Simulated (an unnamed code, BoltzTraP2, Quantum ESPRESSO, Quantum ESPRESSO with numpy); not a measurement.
# Quantum ESPRESSO and the unnamed code on the carriers of SnO2 (invented, CdI2 type), part 3 of 4

Wanted: the same band-edge quantities of SnO2 (invented, CdI2 type) from two programs at one cell.

Quantum ESPRESSO 7.5 and the unnamed code; DFT LDA, scalar-relativistic, plane waves, PseudoDojo norm-conserving pseudopotentials.

So far. Step 4 (Effective masses, Quantum ESPRESSO): The refined gap is 1.858 eV, 8 meV under the value on the ground-state mesh, which misses an extremum. Step 5 (Transport from the interpolated bands, Quantum ESPRESSO): The thermal density-of-states mass of electrons, 0.27 mₑ, agrees with 0.27 mₑ from the curvature and the valley count.

## Step 6: Deformation potentials, Quantum ESPRESSO

Levels of different cells share no zero. Differences between bands need none; single edges are taken against the potential at the nuclei.

This step gave:

| Item | Value |
| --- | --- |
| modulus for uniform scaling (Voigt) | 101.6 GPa |
| conduction volume potential | -4.346 eV, from the electrostatic potential at the nuclei |
| valence volume potential | -0.026 eV, from the electrostatic potential at the nuclei |
| longitudinal constants | 316.6, 316.6, 29.6 GPa, along x, y and z of the run's Cartesian frame, ions relaxed |
| effective acoustic potentials | 5.29, 2.06 eV, electrons and holes, as the scattering model takes them: the volume part, with a shear part where a uniaxial potential or b and d were obtained; below cubic symmetry the r.m.s. over the strain directions that were run, each counted once |
| bulk modulus | 28.7 GPa |
| volume deformation potential of the gap | -4.319 eV, dE_gap/dlnV |
| pressure coefficient of the gap | -115.6 meV/GPa |

Central differences at +-0.01; hydro per unit volume strain; mean over a degenerate set; potential at the nuclei: smooth potential under a Gaussian of 0.2 Å, mean over atoms; neither reference gives absolute potentials. Deformation, by row:

| strain | band | point | kx (Å⁻¹) | ky (Å⁻¹) | kz (Å⁻¹) | dE/d(strain), from the electrostatic potential at the nuclei (eV) | the same from the deepest semicore band (eV) | lowest branch less the mean (eV) | highest branch less the mean (eV) |
| --- | --- | --- | --- | --- | --- | --- | --- | --- | --- |
| hydro | conduction | Γ | 0 | 0 | 0 | -4.346 | - | - | - |
| hydro | valence | (0.07,0.1,0) | -0.345 | 0.035 | -0.003 | -0.026 | - | - | - |
| xx | conduction | Γ | 0 | 0 | 0 | -7.306 | - | - | - |
| xx | valence | (0.07,0.1,0) | -0.345 | 0.035 | -0.003 | 1.114 | - | - | - |
| xx | valence | (0.07,0.1,0) | -0.143 | -0.316 | -0.003 | 1.408 | - | - | - |
| xx | valence | (0.07,0.1,0) | -0.202 | -0.281 | 0.003 | 1.301 | - | - | - |
| zz | conduction | Γ | 0 | 0 | 0 | 1.59 | - | - | - |
| zz | valence | (0.07,0.1,0) | -0.345 | 0.035 | -0.003 | -2.622 | - | - | - |

One per cent more volume, by uniform scaling, moves the gap of 1.86 eV by -43 meV.

## Step 7: Zone-centre phonons and dielectric response, Quantum ESPRESSO

The response to fields and displacements at Γ gives ε∞, the Born charges and the optical modes.

This step: DFT LDA, scalar-relativistic, plane waves, PseudoDojo norm-conserving pseudopotentials (Quantum ESPRESSO 7.5).

Contents of ph.in:

```
phonons
 &inputph
    prefix='x',
    outdir='./tmp',
    fildyn='g.dyn',
    tr2_ph=1.0d-16,
    epsil=.true.,
 /
0.000000000 0.000000000 0.000000000
```

Contents of scf.in:

```
 &control
    calculation='scf',
    prefix='x',
    outdir='./tmp',
    pseudo_dir='./pseudo',
    tprnfor=.true.,
    tstress=.true.,
 /
 &system
    ibrav=0,
    nat=3,
    ntyp=2,
    ecutwfc=84.0,
    occupations='fixed',
    nbnd=15,
 /
 &electrons
    conv_thr=1.0d-12,
    mixing_beta=0.7,
    electron_maxstep=100,
 /
ATOMIC_SPECIES
 Sn    118.7100  Sn.upf
 O      15.9990  O.upf
CELL_PARAMETERS angstrom
     3.180976708    0.000000000    0.000000000
    -1.590488354    2.754806638    0.000000000
     0.000000000    0.000000000    4.451571039
ATOMIC_POSITIONS crystal
 Sn     0.000000000   0.000000000   0.000000000
 O      0.333333333   0.666666667   0.221832380
 O      0.666666667   0.333333333   0.778167620
K_POINTS automatic
 9 9 4 0 0 0
```

Command:

```console
$ OMP_NUM_THREADS=1 mpirun -n 4 ph.x -nk 4 -in ph.in > ph.out
```

The program printed:

```text
[banner, memory and clock lines left out]
Program PHONON v.7.5

     ./tmp/x.save/

     IMPORTANT: XC functional enforced from input :
     Exchange-correlation= PW
                           (   1   4   0   0   0   0   0)
     Any further DFT definition will be discarded
     Please, verify this is what you really want

     G-vector sticks info

     Reading collected, re-writing distributed wavefunctions in ./tmp/

     Number and degeneracy of irreps per q-point
       N         xq(1)         xq(2)         xq(3)   N irreps
       1   0.000000000   0.000000000   0.000000000       6
        1   2   1   1   2   2

     Calculation of q =    0.0000000   0.0000000   0.0000000

     phonons

     bravais-lattice index     =            0
     lattice parameter (alat)  =       6.0112  a.u.
     unit-cell volume          =     263.2458 (a.u.)^3
     number of atoms/cell      =            3
     number of atomic types    =            2
     kinetic-energy cut-off    =      84.0000  Ry
     charge density cut-off    =     336.0000  Ry
     convergence threshold     =      1.0E-16
     beta                      =       0.7000
     number of iterations used =            4
     Exchange-correlation= PW
                           (   1   4   0   0   0   0   0)

     celldm(1)=    6.01117  celldm(2)=    0.00000  celldm(3)=    0.00000
     celldm(4)=    0.00000  celldm(5)=    0.00000  celldm(6)=    0.00000

     crystal axes: (cart. coord. in units of alat)
               a(1) = (  1.0000  0.0000  0.0000 )
               a(2) = ( -0.5000  0.8660  0.0000 )
               a(3) = (  0.0000  0.0000  1.3994 )

     reciprocal axes: (cart. coord. in units 2 pi/alat)
               b(1) = (  1.0000  0.5774 -0.0000 )
               b(2) = (  0.0000  1.1547  0.0000 )
               b(3) = (  0.0000 -0.0000  0.7146 )

     Atoms inside the unit cell:

     Cartesian axes

     site n.  atom      mass           positions (alat units)
        1  Sn    118.7100   tau(    1) = (    0.00000    0.00000    0.00000  )
        2  O      15.9990   tau(    2) = (   -0.00000    0.57735    0.31044  )
        3  O      15.9990   tau(    3) = (    0.50000    0.28868    1.08900  )

     Computing dynamical matrix for
                    q = (   0.0000000   0.0000000   0.0000000 )

     13 Sym.Ops. (with q -> -q+G )

     G cutoff =  307.5376  (  27403 G-vectors)     FFT grid: ( 36, 36, 50)
     number of k points=    43
                       cart. coord. in units 2pi/alat
        k(    1) = (   0.0000000   0.0000000   0.0000000), wk =   0.0061728
        k(    2) = (   0.0000000   0.0000000   0.1786435), wk =   0.0123457
        k(    3) = (   0.0000000   0.0000000  -0.3572870), wk =   0.0061728
        k(    4) = (   0.0000000   0.1283001   0.0000000), wk =   0.0370370
        k(    5) = (   0.0000000   0.1283001   0.1786435), wk =   0.0370370
        k(    6) = (   0.0000000   0.1283001  -0.3572870), wk =   0.0370370
        k(    7) = (   0.0000000   0.2566001   0.0000000), wk =   0.0370370
        k(    8) = (   0.0000000   0.2566001   0.1786435), wk =   0.0370370
        k(    9) = (   0.0000000   0.2566001  -0.3572870), wk =   0.0370370
        k(   10) = (   0.0000000   0.3849002   0.0000000), wk =   0.0370370
        k(   11) = (   0.0000000   0.3849002   0.1786435), wk =   0.0370370
        k(   12) = (   0.0000000   0.3849002  -0.3572870), wk =   0.0370370
        k(   13) = (   0.0000000   0.5132002   0.0000000), wk =   0.0370370
        k(   14) = (   0.0000000   0.5132002   0.1786435), wk =   0.0370370
        k(   15) = (   0.0000000   0.5132002  -0.3572870), wk =   0.0370370
        k(   16) = (   0.1111111   0.1924501   0.0000000), wk =   0.0370370
[...]
k(   36) = (   0.3333333   0.5773503  -0.3572870), wk =   0.0123457
        k(   37) = (   0.0000000   0.1283001  -0.1786435), wk =   0.0370370
        k(   38) = (   0.0000000   0.2566001  -0.1786435), wk =   0.0370370
        k(   39) = (   0.0000000   0.3849002  -0.1786435), wk =   0.0370370
        k(   40) = (   0.0000000   0.5132002  -0.1786435), wk =   0.0370370
        k(   41) = (  -0.1111111   0.3207501  -0.1786435), wk =   0.0740741
        k(   42) = (  -0.1111111   0.4490502  -0.1786435), wk =   0.0740741
        k(   43) = (  -0.2222222   0.5132002  -0.1786435), wk =   0.0740741

     PseudoPot. # 1 for Sn read from file:
     ./pseudo/Sn.upf
     Pseudo is Norm-conserving + core correction, Zval = 14.0
     Using radial grid of 1608 points,  6 beta functions with:
                l(1) =   0
                l(2) =   0
                l(3) =   1
                l(4) =   1
                l(5) =   2
                l(6) =   2

     PseudoPot. # 2 for O  read from file:
     ./pseudo/O.upf
     Pseudo is Norm-conserving + core correction, Zval =  6.0
     Using radial grid of  926 points,  5 beta functions with:
                l(1) =   0
                l(2) =   0
                l(3) =   1
                l(4) =   1
                l(5) =   2

     Mode symmetry, D_3d (-3m)  point group:

     Electric field:
     Dielectric constant
     Born effective charges as d Force / d E

     Atomic displacements:
     There are    6 irreducible representations

     Representation     1      1 modes -  To be done

     Representation     2      2 modes -  To be done

     Representation     3      1 modes -  To be done

     Representation     4      1 modes -  To be done

     Representation     5      2 modes -  To be done

     Representation     6      2 modes -  To be done

     Alpha used in Ewald sum =   2.8000

     Electric Fields Calculation

      thresh= 1.000E-02 alpha_mix =  0.700 |ddv_scf|^2 =  1.186E-06

      thresh= 1.089E-04 alpha_mix =  0.700 |ddv_scf|^2 =  3.420E-06

      thresh= 1.849E-04 alpha_mix =  0.700 |ddv_scf|^2 =  5.862E-08

      thresh= 2.421E-05 alpha_mix =  0.700 |ddv_scf|^2 =  2.303E-10

      thresh= 1.517E-06 alpha_mix =  0.700 |ddv_scf|^2 =  5.689E-12

      thresh= 2.385E-07 alpha_mix =  0.700 |ddv_scf|^2 =  3.847E-13

      thresh= 6.202E-08 alpha_mix =  0.700 |ddv_scf|^2 =  3.086E-14

      thresh= 1.757E-08 alpha_mix =  0.700 |ddv_scf|^2 =  3.785E-16

      thresh= 1.945E-09 alpha_mix =  0.700 |ddv_scf|^2 =  1.279E-17

     End of electric fields calculation

          Dielectric constant in cartesian axis

          (       4.629970966       0.000000000       0.000000000 )
          (       0.000000000       4.629970966       0.000000000 )
          (      -0.000000000      -0.000000000       3.144449256 )

          Effective charges (d Force / dE) in cartesian axis without acoustic sum rule applied (asr)

           atom    1  Sn    Mean Z*:        3.73258
      Ex  (        4.52838        0.00000        0.00000 )
      Ey  (        0.00000        4.52838        0.00000 )
      Ez  (        0.00000        0.00000        2.14098 )
           atom    2  O     Mean Z*:       -1.86691
      Ex  (       -2.26292       -0.00000       -0.00000 )
      Ey  (        0.00000       -2.26292        0.00000 )
      Ez  (        0.00000        0.00000       -1.07489 )
           atom    3  O     Mean Z*:       -1.86691
      Ex  (       -2.26292        0.00000       -0.00000 )
      Ey  (        0.00000       -2.26292       -0.00000 )
      Ez  (        0.00000        0.00000       -1.07489 )

          Effective charges Sum: Mean:       -0.00124
              0.00254        0.00000        0.00000
              0.00000        0.00254        0.00000
             -0.00000        0.00000       -0.00880

          Effective charges (d Force / dE) in cartesian axis with asr applied:
           atom    1  Sn    Mean Z*:        3.73299
      E*x (        4.52753        0.00000        0.00000 )
      E*y (       -0.00000        4.52753        0.00000 )
      E*z (       -0.00000       -0.00000        2.14392 )
           atom    2  O     Mean Z*:       -1.86650
      E*x (       -2.26377       -0.00000        0.00000 )
      E*y (        0.00000       -2.26377       -0.00000 )
      E*z (        0.00000        0.00000       -1.07196 )
           atom    3  O     Mean Z*:       -1.86650
      E*x (       -2.26377        0.00000       -0.00000 )
      E*y (       -0.00000       -2.26377       -0.00000 )
      E*z (        0.00000        0.00000       -1.07196 )

     Representation #   1 mode #   1

     Self-consistent Calculation

      thresh= 1.000E-02 alpha_mix =  0.700 |ddv_scf|^2 =  2.626E-05

      thresh= 5.125E-04 alpha_mix =  0.700 |ddv_scf|^2 =  5.384E-06

      thresh= 2.320E-04 alpha_mix =  0.700 |ddv_scf|^2 =  2.492E-07

      thresh= 4.992E-05 alpha_mix =  0.700 |ddv_scf|^2 =  1.869E-09

      thresh= 4.323E-06 alpha_mix =  0.700 |ddv_scf|^2 =  4.035E-11

      thresh= 6.352E-07 alpha_mix =  0.700 |ddv_scf|^2 =  3.100E-13

      thresh= 5.568E-08 alpha_mix =  0.700 |ddv_scf|^2 =  7.879E-15

[...]
End of self-consistent calculation

     Convergence has been achieved

     Representation #   2 modes #   2   3

     Self-consistent Calculation

[...]
End of self-consistent calculation

     Convergence has been achieved

     Representation #   3 mode #   4

     Self-consistent Calculation

[...]
End of self-consistent calculation

     Convergence has been achieved

     Representation #   4 mode #   5

     Self-consistent Calculation

[...]
End of self-consistent calculation

     Convergence has been achieved

     Representation #   5 modes #   6   7

     Self-consistent Calculation

[...]
thresh= 2.733E-09 alpha_mix =  0.700 |ddv_scf|^2 =  2.982E-17

     End of self-consistent calculation

     Convergence has been achieved

     Representation #   6 modes #   8   9

     Self-consistent Calculation

      thresh= 1.000E-02 alpha_mix =  0.700 |ddv_scf|^2 =  4.565E-06

      thresh= 2.137E-04 alpha_mix =  0.700 |ddv_scf|^2 =  7.131E-07

      thresh= 8.445E-05 alpha_mix =  0.700 |ddv_scf|^2 =  1.971E-09

      thresh= 4.440E-06 alpha_mix =  0.700 |ddv_scf|^2 =  1.041E-11

      thresh= 3.227E-07 alpha_mix =  0.700 |ddv_scf|^2 =  2.969E-13

      thresh= 5.449E-08 alpha_mix =  0.700 |ddv_scf|^2 =  1.325E-15

      thresh= 3.640E-09 alpha_mix =  0.700 |ddv_scf|^2 =  7.370E-17

     End of self-consistent calculation

     Convergence has been achieved

     Number of q in the star =    1
     List of q in the star:
          1   0.000000000   0.000000000   0.000000000

          Dielectric constant in cartesian axis

          (       4.629970966       0.000000000       0.000000000 )
          (       0.000000000       4.629970966       0.000000000 )
          (      -0.000000000      -0.000000000       3.144449256 )

          Effective charges (d Force / dE) in cartesian axis without acoustic sum rule applied (asr)

           atom    1  Sn    Mean Z*:        3.73258
      Ex  (        4.52838        0.00000        0.00000 )
      Ey  (        0.00000        4.52838        0.00000 )
      Ez  (        0.00000        0.00000        2.14098 )
           atom    2  O     Mean Z*:       -1.86691
      Ex  (       -2.26292       -0.00000       -0.00000 )
      Ey  (        0.00000       -2.26292        0.00000 )
      Ez  (        0.00000        0.00000       -1.07489 )
           atom    3  O     Mean Z*:       -1.86691
      Ex  (       -2.26292        0.00000       -0.00000 )
      Ey  (        0.00000       -2.26292       -0.00000 )
      Ez  (        0.00000        0.00000       -1.07489 )

          Effective charges Sum: Mean:       -0.00124
              0.00254        0.00000        0.00000
              0.00000        0.00254        0.00000
             -0.00000        0.00000       -0.00880

          Effective charges (d Force / dE) in cartesian axis with asr applied:
           atom    1  Sn    Mean Z*:        3.73299
      E*x (        4.52753        0.00000        0.00000 )
      E*y (       -0.00000        4.52753        0.00000 )
      E*z (       -0.00000       -0.00000        2.14392 )
           atom    2  O     Mean Z*:       -1.86650
      E*x (       -2.26377       -0.00000        0.00000 )
      E*y (        0.00000       -2.26377       -0.00000 )
      E*z (        0.00000        0.00000       -1.07196 )
           atom    3  O     Mean Z*:       -1.86650
      E*x (       -2.26377        0.00000       -0.00000 )
      E*y (       -0.00000       -2.26377       -0.00000 )
      E*z (        0.00000        0.00000       -1.07196 )

     Diagonalizing the dynamical matrix

     q = (    0.000000000   0.000000000   0.000000000 )

 **************************************************************************
     freq (    1) =       0.060222 [THz] =       2.008803 [cm-1]
     freq (    2) =       0.168583 [THz] =       5.623318 [cm-1]
     freq (    3) =       0.168583 [THz] =       5.623318 [cm-1]
     freq (    4) =      12.405340 [THz] =     413.797613 [cm-1]
     freq (    5) =      12.405340 [THz] =     413.797613 [cm-1]
     freq (    6) =      13.873803 [THz] =     462.780246 [cm-1]
     freq (    7) =      14.005890 [THz] =     467.186210 [cm-1]
     freq (    8) =      14.005890 [THz] =     467.186210 [cm-1]
     freq (    9) =      14.938438 [THz] =     498.292668 [cm-1]
 **************************************************************************

     Mode symmetry, D_3d (-3m)  point group:

     freq (   1-   1) =          2.0  [cm-1]   --> A_2u L_2'       I
     freq (   2-   3) =          5.6  [cm-1]   --> E_u  L_3'       I
     freq (   4-   5) =        413.8  [cm-1]   --> E_u  L_3'       I
     freq (   6-   6) =        462.8  [cm-1]   --> A_2u L_2'       I
     freq (   7-   8) =        467.2  [cm-1]   --> E_g  L_3        R
     freq (   9-   9) =        498.3  [cm-1]   --> A_1g L_1        R
```

Hardware: 4 MPI ranks of Arm Neoverse V1, shared host.

ε∞:

```
4.63 0.00 0.00
0.00 4.63 0.00
0.00 0.00 3.14
```

Born charge (rows field, columns displacement), before the sum rule (e), principal values of the symmetric part by kind of site:

| atom | atoms with these values | low | middle | high | mean |
| --- | --- | --- | --- | --- | --- |
| Sn1 | 1 | 2.14 | 4.53 | 4.53 | 3.73 |
| O2 | 2 | -2.26 | -2.26 | -1.07 | -1.87 |

In full for Sn1:

```
4.53 0.00 0.00
0.00 4.53 0.00
0.00 0.00 2.14
```

Normalised displacements of the dynamical-matrix file; no sum rule. Modes at Γ, with each element's share of the kinetic energy:

```
mode  frequency (cm⁻¹)     symmetry  Sn %  O %
   1               2.0  A_2u L_2' I    79   21
   2               5.6   E_u L_3' I    79   21
   3               5.6   E_u L_3' I    79   21
   4             413.8   E_u L_3' I    21   79
   5             413.8   E_u L_3' I    21   79
   6             462.8  A_2u L_2' I    21   79
   7             467.2    E_g L_3 R     0  100
   8             467.2    E_g L_3 R     0  100
   9             498.3   A_1g L_1 R     0  100
```

Displacements in mode 4 (413.8 cm⁻¹), the largest set to 1:
```
Sn1  0.00 -0.27  0.00
O2   0.00  1.00  0.00
O3   0.00  1.00  0.00
```

Displacements in mode 7 (467.2 cm⁻¹), the largest set to 1:
```
Sn1  0.00  0.00  0.00
O2   0.00  1.00  0.00
O3   0.00 -1.00  0.00
```

The principal values of the ε∞ are 3.14, 4.63 and 4.63. Mean Born charge (rows field, columns displacement), before the sum rule: Sn1 3.73, O2 -1.87 e.

## Step 8: Modes, infrared intensities and the static constant, Quantum ESPRESSO

The dynamical matrix is diagonalised with the sum rule, and the modes' dipoles give the ionic part of the static constant.

Contents of dynmat.in:

```
 &input
    fildyn='g.dyn',
    asr='simple',
    fileig='dynmat.eig',
    lperm=.true.,
 /
```

Command:

```console
$ dynmat.x -in dynmat.in > dynmat.out
```

The program printed:

```text
[banner, memory and clock lines left out]
Program DYNMAT v.7.5

     Reading Dynamical Matrix from file g.dyn
     ...Force constants read
     ...epsilon and Z* read
     A direction for q was not specified:TO-LO splitting will be absent

     Polarizability (A^3 units)
     multiply by 0.489014 for Clausius-Mossotti correction
        11.268295    0.000000   -0.000000
         0.000000   11.268295   -0.000000
         0.000000    0.000000    6.656882

     IR activities are in (D/A)^2/amu units

# mode   [cm-1]    [THz]      IR
    1     -0.00   -0.0000    0.0000
    2     -0.00   -0.0000    0.0000
    3      0.00    0.0000    0.0000
    4    413.74   12.4036   18.7637
    5    413.74   12.4036   18.7637
    6    462.80   13.8745    4.2074
    7    467.13   14.0042    0.0000
    8    467.13   14.0042    0.0000
    9    498.32   14.9393    0.0000

Electronic dielectric permittivity tensor (relative, adimensional)
         4.629971    0.000000   -0.000000
         0.000000    4.629971   -0.000000
         0.000000    0.000000    3.144449

 ... with zone-center polar mode contributions
        10.623064    0.000000   -0.000000
         0.000000   10.623064    0.000000
        -0.000000    0.000000    4.218456

00     0.000000   0.000000   )
 (  0.703871   0.000000     0.067569   0.000000    -0.000000   0.000000   )
 ( -0.703871   0.000000    -0.067569   0.000000    -0.000000   0.000000   )
     freq (    9) =      14.939336 [THz] =     498.322602 [cm-1]
 ( -0.000000   0.000000     0.000000   0.000000    -0.000000   0.000000   )
 ( -0.000000   0.000000     0.000000   0.000000     0.707107   0.000000   )
 (  0.000000   0.000000    -0.000000   0.000000    -0.707107   0.000000   )
 **************************************************************************
```

Hardware: 1 thread.

Unit eigenvectors of the mass-weighted matrix after the sum rule; no LO-TO term. The modes at Γ (shares of kinetic energy by element, %):

```
mode  frequency (cm⁻¹)     symmetry  Sn %  O %
   1               0.0  A_2u L_2' I    79   21
   2               0.0   E_u L_3' I    79   21
   3               0.0   E_u L_3' I    79   21
   4             413.7   E_u L_3' I    21   79
   5             413.7   E_u L_3' I    21   79
   6             462.8  A_2u L_2' I    21   79
   7             467.1    E_g L_3 R     0  100
   8             467.1    E_g L_3 R     0  100
   9             498.3   A_1g L_1 R     0  100
```

Each mode apart, no LO-TO term. Infrared lines, with heights relative to the strongest:

```csv
position (cm⁻¹),lines merged,label,"IR intensity, relative"
414,2,E_u L_3' I,100
463,1,A_2u L_2' I,11
467,2,E_g L_3 R,0.0
498,1,A_1g L_1 R,0.0
```

ε₀ (ions relaxed, fixed cell):

```
10.62  0.00  0.00
 0.00 10.62  0.00
 0.00  0.00  4.22
```

The highest mode in this list at Γ, 498.3 cm⁻¹, is mostly motion of O (100 % of the kinetic energy). The strongest infrared line lies at 414 cm⁻¹ (E_u L_3' I), followed by 463 (A_2u L_2' I).

(Continued in part 4 of 4.)

[Launcher and loader lines and one remark on files are left out of these logs.]

[Logs are printed without paths, hosts, clocks, repeated set-up lines and the standing remarks that a program may print on its own settings, such as how far it seeks lower states.]

[Hosts, paths, dates, database ids (printed as entryN), source tags and the programs' standing remarks are cut or masked in the printed files.]
